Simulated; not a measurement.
# TiRe in the B2 ordering: electron–phonon coupling and resistivity

Wanted: the electron–phonon coupling λ, α²F(ω) and the phonon-limited resistivity of TiRe in the B2 ordering, on meshes from cheap to dear.

Calculated with an electronic-structure code; DFT PBEsol, scalar-relativistic, plane waves, PAW, in the first sound run; inputs show where later runs differ.

Most raw output is cut from this account.

The structure was built from a prototype and need not be the compound's stable phase.

## Step 1: The starting structure

Symmetry: Pm-3m, No. 221, cubic system. The conventional cell has a = 3.187 Å, b = 3.187 Å, c = 3.187 Å, α = 90.00°, β = 90.00°, γ = 90.00°. Re has 8 Ti at 2.76 Å nearest. Nearest to Ti lie 8 Re at 2.76 Å. Farther neighbours are not listed.

## Step 2: Rough relaxation

The start is far from rest, so a relaxation with loose thresholds does the first part.

Contents of input.yaml:

```yaml
crystal:
  lattice:
    - [3.18652, 0.0, 0.0]
    - [0.0, 3.18652, 0.0]
    - [0.0, 0.0, 3.18652]
  atoms:
    - { symbol: Re, position: [0.0, 0.0, 0.0] }
    - { symbol: Ti, position: [0.5, 0.5, 0.5] }
kpoints:
  mp_grid: { grid: [6, 6, 6] }
hamiltonian:
  xc: pbesol
scf:
  occupations: { method: gaussian, width: 0.1 }
output:
  forces: true
  stress: true
  eigenvalues: true
relax:
  adjacent_minimum: "off"
  f_tol: 0.05
  max_steps: 80
  cell: { stress_tol: 0.5 }
```

Run with:

```sh
$ dft run input.yaml --threads 4 --pin off --max-ram 8192MiB --backend cpu --events-out ev --progress --plain --runs-dir out
```

The job ended after 1.6 s (4 threads of Intel Xeon Platinum 8488C (Sapphire Rapids), shared host; peak memory 0.37 GiB).

The steps of the relaxation:

```csv
step,energy less that of the first step (eV),largest force component (eV/Å),pressure (GPa),volume (Å³)
1,0.0000,0.0000,-20.11,32.36
2,-0.1572,0.0000,13.71,27.85
3,-0.2124,0.0000,-2.14,29.52
4,-0.2142,0.0000,-0.17,29.28
5*,-0.2129,0.0000,-0.17,29.28
```

Relaxation steps marked * repeat the geometry before them on a plane-wave basis chosen anew for their cell, so energy and pressure can jump there.

The run keeps the 48 symmetry operations that it works with, so distortions that break them were not tested.

| conventional cell, symmetrised | before | after | change |
| --- | --- | --- | --- |
| a (Å) | 3.187 | 3.082 | -3.3 % |
| b (Å) | 3.187 | 3.082 | -3.3 % |
| c (Å) | 3.187 | 3.082 | -3.3 % |
| volume (Å³/atom) | 16.18 | 14.64 | -9.5 % |

The relaxed structure:

```xyz
2
Lattice="3.0822 0.0000 0.0000 0.0000 3.0822 0.0000 0.0000 0.0000 3.0822" Properties=species:S:1:pos:R:3 pbc="T T T"
Re    0.0000    0.0000    0.0000
Ti    1.5411    1.5411    1.5411
```

This step gave:

```
pressure          : -0.1652 GPa
volume per atom   : 14.64 Å³
metallic on mesh  : yes
gap on the k-mesh : 0 eV
```

The largest force is now zero by symmetry and the largest stress component 0.17 GPa.

## Step 3: Relaxation

The structure is brought to rest under this functional.

Contents of input.yaml:

```yaml
crystal:
  lattice:
    - [3.0821884679, 0.0, 0.0]
    - [0.0, 3.0821884679, 0.0]
    - [0.0, 0.0, 3.0821884679]
  atoms:
    - { symbol: Re, position: [0.0, 0.0, 0.0] }
    - { symbol: Ti, position: [0.5, 0.5, 0.5] }
kpoints:
  mp_grid: { grid: [10, 10, 10] }
hamiltonian:
  xc: pbesol
scf:
  occupations: { method: gaussian, width: 0.1 }
output:
  forces: true
  stress: true
  eigenvalues: true
  write_density: true
  write_potential: true
  elf: true
  volumetric_format: npy
relax:
  adjacent_minimum: "off"
  f_tol: 0.005
  max_steps: 80
  cell: { stress_tol: 0.05 }
```

Elapsed: 2.2 s, on 4 threads; peak memory 0.41 GiB.

Little changed from the start: no atom moved by 0.005 Å and no cell edge by 0.1 %.

This step gave:

- pressure: -9.81e-4 GPa
- volume per atom: 14.66 Å³

Valence density in the ac plane at fractional y = 0.000, with atoms of Re within 0.2 Å of it. It is the smooth field of the valence electrons, not physical close to the nuclei.

Ten even steps from '_' (0.2 e/Å³) to '@' (6.9 e/Å³):
```
@@@@%%++::______________::++%%@@
@@%%**--..______________..--**%%
++++--::__________________::--++
::::..______________________..::
________________________________
________________________________
________________________________
________________________________
________________________________
________________________________
________________________________
::::..______________________..::
++++--::__________________::--++
@@%%**--..______________..--**%%
@@@@%%++::______________::++%%@@
@@@@@@++::______________::++@@@@
```
Columns run along a (3.1 Å), rows up along c (3.1 Å). Atoms in or near the plane, at fractional coordinates: Re at (0.00, 0.00).

Electrostatic potential energy in the ac plane at fractional y = 0.000, with atoms of Re within 0.2 Å of it. With pseudopotentials it is smooth inside the atoms' cores, unlike the true potential.

Ten even steps from '_' (-57 eV) to '@' (21 eV):
```
____..::++##@@@@@@@@@@##++::..__
__..::--**%%@@@@@@@@@@%%**--::..
::::--++##@@@@@@@@@@@@@@##++--::
==++**##%%@@@@@@@@@@@@@@%%##**++
####%%@@@@@@@@@@@@@@@@@@@@@@%%##
@@@@@@@@@@@@@@@@@@@@@@@@@@@@@@@@
@@@@@@@@@@@@@@@@@@@@@@@@@@@@@@@@
@@@@@@@@@@@@@@@@@@@@@@@@@@@@@@@@
@@@@@@@@@@@@@@@@@@@@@@@@@@@@@@@@
@@@@@@@@@@@@@@@@@@@@@@@@@@@@@@@@
####%%@@@@@@@@@@@@@@@@@@@@@@%%##
==++**##%%@@@@@@@@@@@@@@%%##**++
::::--++##@@@@@@@@@@@@@@##++--::
__..::--**%%@@@@@@@@@@%%**--::..
____..::++##@@@@@@@@@@##++::..__
______::==##@@@@@@@@@@##==::____
```
Columns run along a (3.1 Å; values clipped at the 3rd and 97th percentile), rows up along c (3.1 Å). Atoms in or near the plane, at fractional coordinates: Re at (0.00, 0.00).

ELF in the ac plane at fractional y = 0.000, with atoms of Re within 0.2 Å of it. It is the smooth field of the valence electrons, not physical close to the nuclei.

Ten even steps from '0' (0.21) to '9' (0.74):
```
4698400343004896
8998301353103899
8885212454212588
4432123454321234
0001234444432100
0012343323343210
2334443111344433
4455542101245554
2334443111344433
0012343323343210
0001234444432100
4432123454321234
8885212454212588
8998301353103899
4698400343004896
0488400242004884
```
Columns run along a (3.1 Å), rows up along c (3.1 Å). Atoms in or near the plane, at fractional coordinates: Re at (0.00, 0.00).

The largest force is now zero by symmetry and the largest stress component 9.8e-4 GPa, small enough for phonons.

## Step 4: Lattice stability: q 2×2×2, k 6×6×6

Couplings are defined for a stable lattice alone, so phonons come first.

Contents of input.yaml:

```yaml
crystal:
  lattice:
    - [3.0834808876, 0.0, 0.0]
    - [0.0, 3.0834808876, 0.0]
    - [0.0, 0.0, 3.0834808876]
  atoms:
    - { symbol: Re, position: [0.0, 0.0, 0.0] }
    - { symbol: Ti, position: [0.5, 0.5, 0.5] }
kpoints:
  mp_grid: { grid: [6, 6, 6] }
hamiltonian:
  xc: pbesol
scf:
  occupations: { method: methfessel_paxton, width: 0.2 }
output:
  eigenvalues: true
phonons:
  method: dfpt
  qmesh: [2, 2, 2]
  temperatures: { t_max: 1000, t_step: 50 }
  qpath:
    path:
      - [[0.0, 0.0, 0.0], [0.0, 0.5, 0.0], [0.5, 0.5, 0.0], [0.0, 0.0, 0.0], [0.5, 0.5, 0.5], [0.0, 0.5, 0.0]]
      - [[0.5, 0.5, 0.5], [0.5, 0.5, 0.0]]
    npoints: 10
```

Wall time 7.5 s (4 threads); peak memory 0.56 GiB.

Numbers from this step:

```yaml
zero_point_energy: 0.07701 eV/cell
share_of_imaginary_modes_in_the_plain_interpolation_between_solved_wavevectors: 0
highest_frequency_solved_or_plainly_interpolated: 343.6 cm⁻¹
debye_temperature_second_moment: 412 K
```

Solved on the 2×2×2 mesh alone; all other wavevectors are interpolated. Phonon branches along the path, in cm⁻¹:

```
    point  branch 1  branch 2  branch 3  branch 4  branch 5  branch 6
        Γ         0         0         0       288       288       288
  halfway        67        67       124       250       250       315
        X       127       127       168       189       189       344
  halfway       136       146       146       227       264       328
        M       140       140       163       260       314       314
  halfway       101       109       147       241       280       299
        Γ         0         0         0       288       288       288
  halfway       128       128       151       275       286       286
        R       165       165       165       312       312       312
  halfway       145       149       156       270       279       320
        X       127       127       168       189       189       344
jump to R       165       165       165       312       312       312
  halfway       153       153       164       287       313       313
        M       140       140       163       260       314       314
```

Lowest modes at the softest wavevector of the mesh. Modes at q = (0.500, 0.000, 0.000), with each element's share of the kinetic energy:

```csv
mode,frequency (cm⁻¹),Re %,Ti %
1,126.8,100,0
2,126.8,100,0
3,168.0,100,0
4,188.7,0,100
5,188.7,0,100
6,343.6,0,100
```

Displacements in mode 1 (126.8 cm⁻¹), the largest set to 1, in the home cell:
```
Re1  0.00 -0.40  1.00
Ti2  0.00  0.00  0.00
```

Displacements in mode 3 (168.0 cm⁻¹), the largest set to 1, in the home cell:
```
Re1 1.00 0.00 0.00
Ti2 0.00 0.00 0.00
```

Among the solved wavevectors the lowest mode, translations apart, is 127 cm⁻¹, so these are real on this k mesh.

## Step 5: Resistivity: q 2×2×2, k 6×6×6, scattering 8×8×8

The cheapest meshes give a first estimate and the cost of a run.

Edit input.yaml of step 4 so:

```diff
@@ -25 +25,5 @@
     npoints: 10
+  electrical_resistivity:
+    mesh: [8, 8, 8]
+    temperatures: [20.0, 50.0, 77.0, 100.0, 150.0, 200.0, 300.0, 400.0, 600.0, 800.0]
+  electron_occupations: "off"
```

Elapsed: 18 s, on 4 threads; peak memory 0.66 GiB; 59 s of CPU time.

This step gave:

- resistivity at 300 K: 6.277 μΩ cm
- coupling constant λ: 0.5152
- density of states at the Fermi level: 2.154 states/eV a spin and cell
- log mean phonon energy ħω_log: 18.28 meV
- transport coupling constant λ_tr: 0.8825, 0.8825, 0.8825 (xx, yy, zz)
- Drude plasma energy: 7.865, 7.865, 7.865 eV (xx, yy, zz)
- resistivity times mean free path: 6.125, 6.125, 6.125 × 10⁻¹⁶ Ω m² (xx, yy, zz)
- second-moment phonon energy ħω₂: 24.11 meV, from the broadened α²F curve
- coupling λ by branch: 0.175, 0.0993, 0.0499, 0.0542, 0.0819, 0.055 (branches by rank of frequency)

The Eliashberg function α²F by phonon energy; read off at these points:

```csv
phonon energy (meV),α²F,α²F tr
0.2,0,0
1.2,1.0e-4,0
2.5,0.0017,2.0e-4
3.5,0.0066,9.0e-4
4.8,0.0278,0.004
5.8,0.0394,0.0067
7.2,0.0392,0.0103
8.2,0.0334,0.0151
9.2,0.0318,0.0252
10.5,0.0384,0.0556
11.5,0.0548,0.093
12.8,0.0809,0.146
13.8,0.120,0.207
15.1,0.191,0.284
16.1,0.307,0.413
16.8,0.366,0.431
17.1,0.340,0.427
18.5,0.473,0.935
18.8,0.608,1.18
19.5,0.184,0.427
20.8,0,0
21.8,0,0
23.1,0,0
24.1,0.0025,0.0055
25.5,0.0345,0.0697
26.5,0.067,0.134
27.5,0.103,0.204
28.8,0.167,0.322
29.8,0.214,0.438
31.1,0.295,0.682
31.5,0.330,0.788
32.1,0.220,0.505
33.5,0.156,0.367
34.5,0.183,0.478
35.4,0.115,0.339
36.8,0.164,0.494
37.4,0.408,1.29
37.8,0.269,0.782
38.8,0.554,1.02
39.1,0.474,0.807
40.1,0.213,0.279
41.4,0.122,0.217
42.4,0.0024,0.0044
```

Resistivity, by row:

| T (K) | ρ_xx (μΩ cm) | ρ_yy | ρ_zz | ρ by Ziman's lowest order, mean | ρ by relaxation times, mean | within 2 % of the coarser mesh |
| --- | --- | --- | --- | --- | --- | --- |
| 20 | 0.003339 | 0.003339 | 0.003339 | 0.008229 | 0.004988 | no |
| 50 | 0.1834 | 0.1834 | 0.1834 | 0.2663 | 0.2008 | no |
| 77 | 0.6457 | 0.6457 | 0.6457 | 0.8033 | 0.6941 | no |
| 100 | 1.176 | 1.176 | 1.176 | 1.371 | 1.257 | no |
| 150 | 2.477 | 2.477 | 2.477 | 2.705 | 2.622 | no |
| 200 | 3.779 | 3.779 | 3.779 | 4.036 | 3.982 | no |
| 300 | 6.277 | 6.277 | 6.277 | 6.626 | 6.587 | no |
| 400 | 8.69 | 8.69 | 8.69 | 9.211 | 9.107 | no |
| 600 | 13.49 | 13.49 | 13.49 | 14.58 | 14.12 | no |
| 800 | 18.32 | 18.32 | 18.32 | 20.21 | 19.16 | no |

By its own test the run is not converged in the mesh. λ = 0.515 and 6.28 μΩ cm at 300 K. The run's own test puts 76 % between its two finest meshes on the component of the resistivity at 300 K that moves most, so it is not converged. By the run's own test λ moves by 40 % between its two finest scattering meshes.

## Step 6: Resistivity: q 2×2×2, k 8×8×8, scattering 12×12×12

The next rung changes the k mesh of the density and its response; the scattering mesh, which samples the Fermi surface.

Edit input.yaml of step 5 so:

```diff
@@ -9,3 +9,3 @@
 kpoints:
-  mp_grid: { grid: [6, 6, 6] }
+  mp_grid: { grid: [8, 8, 8] }
 hamiltonian:
@@ -26,4 +26,3 @@
   electrical_resistivity:
-    mesh: [8, 8, 8]
+    mesh: [12, 12, 12]
     temperatures: [20.0, 50.0, 77.0, 100.0, 150.0, 200.0, 300.0, 400.0, 600.0, 800.0]
-  electron_occupations: "off"
```

It took 32 s on 4 threads; peak memory 0.74 GiB; 1.9 min of CPU time.

This step gave:

```yaml
zero_point_energy: 0.07497 eV/cell
highest_frequency_solved_or_plainly_interpolated: 337.4 cm⁻¹
debye_temperature_second_moment: 403 K
resistivity_at_300_k: 6.032 μΩ cm
coupling_constant_lambda: 0.3117
density_of_states_at_the_fermi_level: 0.6287 states/eV a spin and cell
log_mean_phonon_energy_omega_log: 20.07 meV
transport_coupling_constant_lambda_tr: 0.3085, 0.3085, 0.3085 (xx, yy, zz)
drude_plasma_energy: 7.642, 7.642, 7.642 eV (xx, yy, zz)
resistivity_times_mean_free_path: 6.469, 6.469, 6.469 × 10⁻¹⁶ Ω m² (xx, yy, zz)
second_moment_phonon_energy_omega: 24.34 meV, from the broadened α²F curve
coupling_lambda_by_branch: 0.0732, 0.0682, 0.0531, 0.0421, 0.0427, 0.0323 (branches by rank of frequency)
```

By its own test the run is not converged in the mesh. λ = 0.312 and 6.03 μΩ cm at 300 K, against 0.515 and 6.28 in the run with q 2×2×2, k 6×6×6, scattering 8×8×8 (-39.5 % and -3.9 %). The run's own test puts 38 % between its two finest meshes on the component of the resistivity at 300 K that moves most, more than that change. By the run's own test λ moves by 65 % between its two finest scattering meshes.

## Step 7: Coupling and resistivity: cutoff 250 eV

The cutoff alone departs from the run on q 2×2×2, k 6×6×6, scattering 8×8×8.

Edit input.yaml of step 6 so:

```diff
@@ -9,3 +9,3 @@
 kpoints:
-  mp_grid: { grid: [8, 8, 8] }
+  mp_grid: { grid: [6, 6, 6] }
 hamiltonian:
@@ -16,2 +16,4 @@
   eigenvalues: true
+basis:
+  ecutwfc: 250.0
 phonons:
@@ -26,3 +28,4 @@
   electrical_resistivity:
-    mesh: [12, 12, 12]
+    mesh: [8, 8, 8]
     temperatures: [20.0, 50.0, 77.0, 100.0, 150.0, 200.0, 300.0, 400.0, 600.0, 800.0]
+  electron_occupations: "off"
```

A lower cutoff is cheaper; the question is how far the property drifts.

Elapsed: 11 s, on 4 threads; peak memory 0.56 GiB.

This step gave:

* zero point energy: 0.08147 eV/cell
* highest frequency, solved or plainly interpolated: 361.5 cm⁻¹
* Debye temperature (second moment): 436 K
* resistivity at 300 K: 5.194 μΩ cm
* coupling constant λ: 0.3015
* density of states at the Fermi level: 0.6981 states/eV a spin and cell
* log mean phonon energy ħω_log: 22.92 meV
* transport coupling constant λ_tr: 0.2961, 0.2961, 0.2961 (xx, yy, zz)
* Drude plasma energy: 7.851, 7.851, 7.851 eV (xx, yy, zz)
* resistivity times mean free path: 6.132, 6.132, 6.132 × 10⁻¹⁶ Ω m² (xx, yy, zz)
* second-moment phonon energy ħω₂: 26.68 meV, from the broadened α²F curve
* coupling λ by branch: 0.065, 0.0651, 0.0561, 0.0428, 0.0408, 0.0318 (branches by rank of frequency)

Table of Eliashberg function α²F by phonon energy; read off at these points:

```
phonon energy (meV)      α²F   α²F tr
                2.0        0        0
                3.0   1.1e-4   1.0e-4
                4.0   3.9e-4   1.9e-4
                5.0  0.00103   3.8e-4
                6.0  0.00295  0.00125
                7.0  0.00445  0.00230
                8.0  0.00577  0.00374
                9.0  0.00761  0.00615
               10.0   0.0108   0.0101
               11.0   0.0146   0.0152
               12.0   0.0201   0.0224
               13.0   0.0270   0.0307
               14.0   0.0367   0.0416
               15.0   0.0550   0.0606
               16.0   0.0993   0.0966
               17.0    0.190    0.154
               18.0    0.256    0.226
               18.4    0.327    0.314
               19.0    0.273    0.315
               19.4    0.487    0.540
               20.0    0.282    0.275
               21.0    0.217    0.196
               22.0   0.0594   0.0322
               23.0        0        0
               24.0        0        0
               25.0        0        0
               26.0        0        0
               27.0  0.00153  0.00147
               28.0   0.0140   0.0133
               29.0   0.0352   0.0340
               30.0   0.0572   0.0570
               31.0   0.0904   0.0909
               32.0    0.142    0.143
               33.0    0.187    0.193
               34.0    0.175    0.173
               35.0    0.156    0.157
               36.0    0.150    0.161
               37.0    0.137    0.151
               38.0    0.113    0.125
               39.0    0.141    0.163
               39.7    0.257    0.275
               40.0    0.217    0.232
               41.0    0.257    0.267
               41.1    0.257    0.268
               42.0    0.123    0.111
               43.0   0.0694   0.0552
               44.0   0.0273   0.0182
```

By its own test the run is not converged in the mesh. λ = 0.301 and 5.19 μΩ cm at 300 K, against 0.515 and 6.28 in the run with q 2×2×2, k 6×6×6, scattering 8×8×8 (-41.5 % and -17.3 %). N(E_F) moves by -67.6 % and the coupling-weighted phonon energy by +10.7 %; λ goes as N/ω², which would give -73.5 % if the matrix elements stayed. The run's own test puts 89 % between its two finest meshes on the component of the resistivity at 300 K that moves most, more than that change; on the next coarser mesh the mean ρ changes by -11.5 % between the two runs, against -17.3 % on the finest. By the run's own test λ moves by 12 % between its two finest scattering meshes. A setting like this serves as a test and not for results.

(Part 1 of 2 ends here.)

[Logs are printed without paths, hosts, clocks, repeated set-up lines and the standing remarks that a program may print on its own settings, such as how far it seeks lower states.]

[Hosts, paths, dates, database ids (printed as entryN), source tags and the programs' standing remarks are cut or masked in the printed files.]
